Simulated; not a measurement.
**TiSe2 (1H sheet): Hubbard U and Hund's J by constrained RPA**

Aim: U, U′ and J for the Ti d shell of TiSe2 (1H sheet).

Method: non-magnetic PBE, then constrained RPA, plane waves, PAW.

This is a report of a sequence of runs, with most program output left out.

## Step 1: The starting structure

The cell holds 3 atoms: 1 Ti and 2 Se. Its edges and angles: a = 3.493 Å, b = 3.493 Å, c = 30.368 Å, α = 90.0°, β = 90.0°, γ = 120.0°. Vacuum lies along c.

The structure was relaxed with PBE. The structure was generated from a model, not taken from a measurement. The runs that relaxed it are not among those shown. The program's search for lower electronic states was switched off, so nothing shows that the state found is the lowest. The default PAW set here is soft_2. Its files were made with PBE. The Coulomb interaction is cut off across the vacuum.

## Step 2: PBE bands and orbital weights

This step: DFT, PBE, plane waves, PAW.

Input file input.yaml:

```yaml
crystal:
  lattice:
    - [-3.02516119, 1.74657763, 0.0]
    - [0.0, -3.49315525, 0.0]
    - [0.0, 0.0, 30.36808379]
  atoms:
    - { symbol: Ti, position: [0.0, 0.0, 0.3120989803] }
    - { symbol: Se, position: [0.3333333333, 0.6666666667, 0.3654048263] }
    - { symbol: Se, position: [0.3333333333, 0.6666666667, 0.2587931343] }
  periodic: [true, true, false]
kpoints:
  mp_grid: { grid: [12, 12, 1] }
  band_path:
    path:
      - [0.0, 0.0, 0.0]
      - [0.5, 0.0, 0.0]
      - [0.33333333, 0.33333333, 0.0]
      - [0.0, 0.0, 0.0]
    npoints: 10
hamiltonian:
  xc: pbe
scf:
  occupations: { method: gaussian, width: 0.08 }
  n_extra_bands: 19
  max_iter: 150
  lower_state_search: "off"
output:
  eigenvalues: true
  forces: true
  stress: true
  fatbands: true
  write_density: true
  write_potential: true
  elf: true
  volumetric_format: npy
```

Started as:

```bash
$ dft run input.yaml --threads 8 --pin off --max-ram 14745MiB --backend cpu --events-out ev --progress --plain --runs-dir out
```

Wall time 8.8 s (8 threads of Arm Neoverse V2, shared host); peak memory 1 GiB.

Numbers from this step:

```
filled bands         : 22
gap                  : 0.6016 eV
valence top at       : Γ
conduction bottom at : k = (0.400, 0.000, 0.000)
least direct gap     : 0.9355 eV
```

The gap is indirect, with the least direct gap 0.33 eV higher.

Electronic bands along the path, in eV, zero at the Fermi level:

```
  point  band 19  band 20  band 21  band 22  band 23  band 24  band 25  band 26
      Γ    -1.16    -0.87    -0.30    -0.30     1.19     2.82     2.82     3.01
halfway    -2.13    -1.06    -0.87    -0.61     0.60     2.36     2.36     2.62
      M    -2.85    -1.62    -0.73    -0.61     0.32     2.00     2.32     3.42
halfway    -2.79    -1.98    -1.84    -0.76     0.67     2.02     2.45     3.16
      K    -3.29    -2.68    -2.29    -0.83     0.93     1.80     2.76     2.96
halfway    -2.30    -1.60    -1.18    -0.42     0.55     2.16     2.38     2.49
      Γ    -1.16    -0.87    -0.30    -0.30     1.19     2.82     2.82     3.01
```

Of the projections kept (Ti 3d, Se 4p), the largest for each band there; the rest of the weight can lie on other orbitals:

```
point     band 19     band 20     band 21     band 22     band 23     band 24     band 25     band 26
    Γ  Ti 3d 0.56  Se 4p 0.99  Ti 3d 0.53  Ti 3d 0.53  Ti 3d 0.80  Se 4p 0.53  Se 4p 0.53  Se 4p 0.56
    M  Se 4p 0.75  Se 4p 0.55  Se 4p 0.76  Se 4p 0.91  Ti 3d 0.73  Ti 3d 0.94  Ti 3d 0.89  Ti 3d 0.57
    K  Se 4p 0.87  Se 4p 0.75  Se 4p 0.97  Se 4p 0.66  Ti 3d 0.90  Ti 3d 0.91  Ti 3d 0.76  Ti 3d 0.62
    Γ  Ti 3d 0.56  Se 4p 0.99  Ti 3d 0.53  Ti 3d 0.53  Ti 3d 0.80  Se 4p 0.53  Se 4p 0.53  Se 4p 0.56
```

Valence density in the ca plane at fractional y = 0.667, with atoms of Se within 0.2 Å of it. It is the smooth field of the valence electrons, not physical close to the nuclei.

Values in e/Å³, 5 rows by 16 columns, each cell a mean:
```
 0  0  0  0  0  0  0  0  0  0  0  0  0  0  0  0
 0  0  0  0  0  0  0  0  0  0  0  0  0  0  0  0
 0  0  0  0  0  0  1  7  0  0  7  1  0  0  0  0
 0  0  0  0  0  0  2 15  1  1 16  1  0  0  0  0
 0  0  0  0  0  0  0  1  0  0  1  0  0  0  0  0
```
Columns run along c (16.0 Å, from fractional 0.02 to 0.55 of the cell), rows up along a (3.5 Å). Atoms in or near the plane, at fractional coordinates: Se at (0.37, 0.33), Se at (0.26, 0.33).

ELF in the ca plane at fractional y = 0.667, with atoms of Se within 0.2 Å of it. It is the smooth field of the valence electrons, not physical close to the nuclei.

Values, 5 rows by 16 columns, each cell a mean:
```
0.00 0.00 0.00 0.00 0.00 0.02 0.12 0.28 0.11 0.12 0.28 0.12 0.02 0.00 0.00 0.00
0.00 0.00 0.00 0.00 0.01 0.14 0.48 0.61 0.27 0.28 0.61 0.47 0.14 0.01 0.00 0.00
0.00 0.00 0.00 0.00 0.07 0.53 0.83 0.60 0.51 0.53 0.60 0.83 0.52 0.06 0.00 0.00
0.00 0.00 0.00 0.00 0.09 0.60 0.83 0.42 0.51 0.52 0.42 0.84 0.58 0.08 0.00 0.00
0.00 0.00 0.00 0.00 0.03 0.31 0.71 0.74 0.41 0.43 0.74 0.71 0.29 0.02 0.00 0.00
```
Columns run along c (16.0 Å, from fractional 0.02 to 0.55 of the cell), rows up along a (3.5 Å). Atoms in or near the plane, at fractional coordinates: Se at (0.37, 0.33), Se at (0.26, 0.33).

## Step 3: Constrained RPA: Ti d, bands c1 to c5, 6×6×1 mesh, medium accuracy

Constrained RPA screens the interaction with every transition except those inside the target bands, which a later many-body model would treat itself.

This step: constrained RPA on PBE, plane waves, PAW.

input.yaml, the sections that differ from step 2:

```yaml
kpoints:
  mp_grid: { grid: [12, 12, 1] }
output:
  crpa:
    kmesh: [6, 6, 1]
    target_bands: [c1, c5]
    projections: [{ species: Ti, l: d, shell: 3 }]
  local_orbitals:
    kmesh: [12, 12, 1]
    orbitals: [{ species: Ti, l: d, shell: 3 }]
    window: { bands: [c1, c5] }
    seedname: lo
# crystal, hamiltonian, scf: as in step 2
```

Run time: 2.3 min. Hardware: 8 threads; peak memory 2.9 GiB.

This step gave:

| Property | Result |
| --- | --- |
| U | 2.014 eV |
| U prime (inter-orbital) | 1.461 eV |
| J | 0.2546 eV |
| bare V | 12.20 eV |
| bare J | 0.3850 eV |
| stated bound on U | 0.003241 eV |
| U over bare V | 0.1650 |
| electrons in the window | 0 |
| head of the constrained inverse dielectric matrix | 0.4124 |
| least eigenvalue of the projection's overlap | 0.4264 |
| target functions | 5 |
| bands in the sums | 54 |
| r.m.s. miss of the model bands | 0.001222 eV |
| width of the target bands | 3.391 eV |
| weight of the projected orbitals in the window | 0.6829 |

On the Ti d shell, screening brings the on-site interaction from 12.2 eV down to U = 2.01 eV.

Kanamori averages over each shell's functions. Crpa shells, by row:

```
site  element  shell  orbitals  U (eV)  U' (eV)  J (eV)  bare V (eV)  bare V' (eV)  bare J (eV)  bound on U (eV)
   1       Ti     3D         5   2.014    1.461  0.2546         12.2         11.35        0.385         0.003241
```

Density-density elements U_iijj, eV. U matrix, by row:

```
   orbital  Ti1 dz2  Ti1 dxz  Ti1 dyz  Ti1 dx2-y2  Ti1 dxy
   Ti1 dz2    2.412    1.606    1.606       1.465    1.465
   Ti1 dxz    1.606    1.845    1.345       1.382    1.389
   Ti1 dyz    1.606    1.345    1.845       1.389    1.382
Ti1 dx2-y2    1.465    1.382    1.389       1.983    1.581
   Ti1 dxy    1.465    1.389    1.382       1.581    1.983
```

Exchange elements U_ijji, eV. J matrix, by row:

```
   orbital  Ti1 dz2  Ti1 dxz  Ti1 dyz  Ti1 dx2-y2  Ti1 dxy
   Ti1 dz2        -    0.203    0.203       0.356    0.356
   Ti1 dxz    0.203        -     0.25       0.248     0.24
   Ti1 dyz    0.203     0.25        -        0.24    0.248
Ti1 dx2-y2    0.356    0.248     0.24           -    0.201
   Ti1 dxy    0.356     0.24    0.248       0.201        -
```

Projected local orbitals of the target window. Electronic bands along the path, in eV, zero at the Fermi level; # counts the bands kept:

```
  point    #1    #2    #3    #4
      Γ  1.19  2.82  2.82  3.01
halfway  0.60  2.36  2.36  2.62
      M  0.32  2.00  2.32  3.42
halfway  0.67  2.02  2.45  3.16
      K  0.93  1.80  2.76  2.96
halfway  0.55  2.16  2.39  2.49
      Γ  1.19  2.82  2.82  3.01
```

The same for Kohn-Sham, solved directly:

```
point    #1    #2    #3    #4
    Γ  1.19  2.82  2.82  3.01
    M  0.32  2.00  2.32  3.42
    K  0.93  1.80  2.76  2.96
    Γ  1.19  2.82  2.82  3.01
```

Onsite levels, by row:

```
   orbital  level less Fermi level (eV)
   Ti1 dz2                        1.557
   Ti1 dxz                        3.183
   Ti1 dyz                        3.183
Ti1 dx2-y2                        1.843
   Ti1 dxy                        1.843
```

Largest distinct elements between sites. Hoppings, by row:

```
      from          to     cell  distance (Å)   t (eV)
Ti1 dx2-y2     Ti1 dz2    1 1 0         3.493   0.3083
   Ti1 dz2     Ti1 dxy    1 1 0         3.493   0.3052
Ti1 dx2-y2     Ti1 dxy    1 1 0         3.493  -0.2692
   Ti1 dz2     Ti1 dxy    0 1 0         3.493   0.2289
   Ti1 dz2  Ti1 dx2-y2   0 -1 0         3.493  -0.2203
   Ti1 dxy     Ti1 dxy    0 1 0         3.493   0.2105
Ti1 dx2-y2     Ti1 dxy    0 1 0         3.493   0.1842
   Ti1 dxz     Ti1 dyz   -2 0 0         6.986  -0.1759
Ti1 dx2-y2  Ti1 dx2-y2    1 0 0         3.493   0.1614
   Ti1 dyz     Ti1 dyz    0 2 0         6.986    0.127
Ti1 dx2-y2     Ti1 dxy   -1 0 0         3.493  -0.0992
   Ti1 dxz     Ti1 dxz  -1 -1 0         3.493   -0.093
```

## Step 4: Constrained RPA: Ti d + anion p, bands v6 to c5, 6×6×1 mesh, medium accuracy

input.yaml, the sections that differ from step 3:

```yaml
output:
  crpa:
    kmesh: [6, 6, 1]
    target_bands: [v6, c5]
    projections: [{ species: Ti, l: d, shell: 3 }, { species: Se, l: p, shell: 4 }]
  local_orbitals:
    kmesh: [12, 12, 1]
    orbitals: [{ species: Ti, l: d, shell: 3 }, { species: Se, l: p, shell: 4 }]
    window: { bands: [v6, c5] }
    seedname: lo
# crystal, kpoints, hamiltonian, scf: as in step 3
```

It took 8.3 min on 8 threads; peak memory 3.5 GiB; 62 min of CPU time.

This step gave:

```
U                                                 : 8.984 eV
U prime (inter-orbital)                           : 8.064 eV
J                                                 : 0.4625 eV
bare V                                            : 16.59 eV
bare J                                            : 0.5701 eV
stated bound on U                                 : 0.02296 eV
U over bare V                                     : 0.5415
electrons in the window                           : 12
head of the constrained inverse dielectric matrix : 0.8278
least eigenvalue of the projection's overlap      : 0.7020
target functions                                  : 11
bands in the sums                                 : 54
r.m.s. miss of the model bands                    : 2.21e-4 eV
width of the target bands                         : 8.263 eV
weight of the projected orbitals in the window    : 0.9521
```

On the Ti d shell, screening brings the on-site interaction from 16.6 eV down to U = 8.98 eV.

Kanamori averages over each shell's functions. Crpa shells, by row:

```
site  element  shell  orbitals  U (eV)  U' (eV)  J (eV)  bare V (eV)  bare V' (eV)  bare J (eV)  bound on U (eV)
   1       Ti     3D         5   8.984    8.064  0.4625        16.59         15.45       0.5701          0.02296
   2       Se     4P         3   6.437    5.593  0.4322        11.23         9.977       0.6405          0.01815
   3       Se     4P         3   6.437    5.593  0.4322        11.23         9.977       0.6405          0.01815
```

Projected local orbitals of the target window. The electronic bands at the labelled points (eV, zero at the Fermi level; v1 is the highest filled band, c1 the lowest empty one):

```
  point     v4     v3     v2     v1    c1    c2    c3    c4
      Γ  -1.16  -0.87  -0.30  -0.30  1.19  2.82  2.82  3.01
halfway  -2.13  -1.06  -0.87  -0.61  0.60  2.36  2.36  2.62
      M  -2.85  -1.62  -0.73  -0.61  0.32  2.00  2.32  3.42
halfway  -2.79  -1.98  -1.84  -0.76  0.67  2.02  2.45  3.16
      K  -3.29  -2.68  -2.29  -0.83  0.93  1.80  2.76  2.96
halfway  -2.30  -1.60  -1.18  -0.42  0.55  2.16  2.39  2.49
      Γ  -1.16  -0.87  -0.30  -0.30  1.19  2.82  2.82  3.01
```

The same for Kohn-Sham, solved directly:

```
point     v4     v3     v2     v1    c1    c2    c3    c4
    Γ  -1.16  -0.87  -0.30  -0.30  1.19  2.82  2.82  3.01
    M  -2.85  -1.62  -0.73  -0.61  0.32  2.00  2.32  3.42
    K  -3.29  -2.68  -2.29  -0.83  0.93  1.80  2.76  2.96
    Γ  -1.16  -0.87  -0.30  -0.30  1.19  2.82  2.82  3.01
```

Onsite levels, by row:

```
   orbital  level less Fermi level (eV)
   Ti1 dz2                       0.9624
   Ti1 dxz                        1.364
   Ti1 dyz                        1.364
Ti1 dx2-y2                       0.8666
   Ti1 dxy                       0.8666
    Se2 pz                       -1.138
    Se2 px                       -1.114
    Se2 py                       -1.114
    Se3 pz                       -1.138
    Se3 px                       -1.114
    Se3 py                       -1.114
```

Largest distinct elements between sites. Hoppings, by row:

```
      from       to     cell  distance (Å)   t (eV)
    Se3 pz   Se2 pz    0 0 0         3.238    1.261
   Ti1 dxz   Se2 px  -1 -1 0         2.586    1.114
    Se3 py   Se3 py   0 -1 0         3.493   0.8276
    Se3 py  Ti1 dxy    1 1 0         2.586  -0.7453
   Ti1 dyz   Se3 py   0 -1 0         2.586  -0.7348
   Ti1 dxz   Se3 pz  -1 -1 0         2.586   0.6779
    Se2 py  Ti1 dxz    0 0 0         2.586   0.6567
    Se3 px   Se3 px    1 1 0         3.493   0.6012
   Ti1 dyz   Se2 pz   0 -1 0         2.586   0.5871
Ti1 dx2-y2   Se2 pz  -1 -1 0         2.586   0.5103
    Se2 pz  Ti1 dz2    1 1 0         2.586  -0.4992
    Se3 py  Ti1 dxy    0 1 0         2.586  -0.4792
```

## Step 5: The windows together

Times are wall times on 8 threads of Arm Neoverse V2, shared host, good to a factor of about two.

```
        target  bands  functions  width (eV)  bare V (eV)  U (eV)  U′ (eV)  J (eV)   U/V     time
          Ti d  c1–c5          5        3.39        12.20    2.01     1.46    0.25  0.17  2.3 min
Ti d + anion p  v6–c5         11        8.26        16.59    8.98     8.06    0.46  0.54  8.3 min
```

## Step 6: What came out

| Property | Result |
| --- | --- |
| Ti d | U 2.01 eV, U′ 1.46 eV, J 0.25 eV, bare V 12.2 eV |
| Ti d + anion p | U 8.98 eV, U′ 8.06 eV, J 0.46 eV, bare V 16.6 eV |
| method | constrained RPA on non-magnetic PBE, 6×6×1 mesh, static; search for lower states off |

What this shows: For Ti d, screening cuts the on-site interaction from 12.20 eV to 2.01 eV. U − 2J differs from U′ by +0.04 eV, so the Kanamori relation holds well. U is 0.59 times the width of the target bands. With the window Ti d + anion p U becomes 8.98 eV and the bare V 16.59 eV, so U/V goes from 0.17 to 0.54. The window Ti d is empty, so it holds no transition to leave out and its U is the fully screened RPA value. The parent state is non-magnetic and the interaction static (zero frequency); U depends on the window and the orbitals, so it belongs to this model alone. A window that holds the anion p bands defines a model with explicit ligands; its U belongs to that model and is not the U of DFT+U.

[Paths, hosts, dates, memory and timing lines, banners, echoed tables and standing remarks are left out of the program output.]

[Logs are printed without paths, hosts, clocks, repeated set-up lines and the standing remarks that a program may print on its own settings, such as how far it seeks lower states.]

[Runs of the session that timed out or met a known fault of the program may be left out.]

[Hosts, paths, dates, database ids (printed as entryN), source tags and the programs' standing remarks are cut or masked in the printed files.]
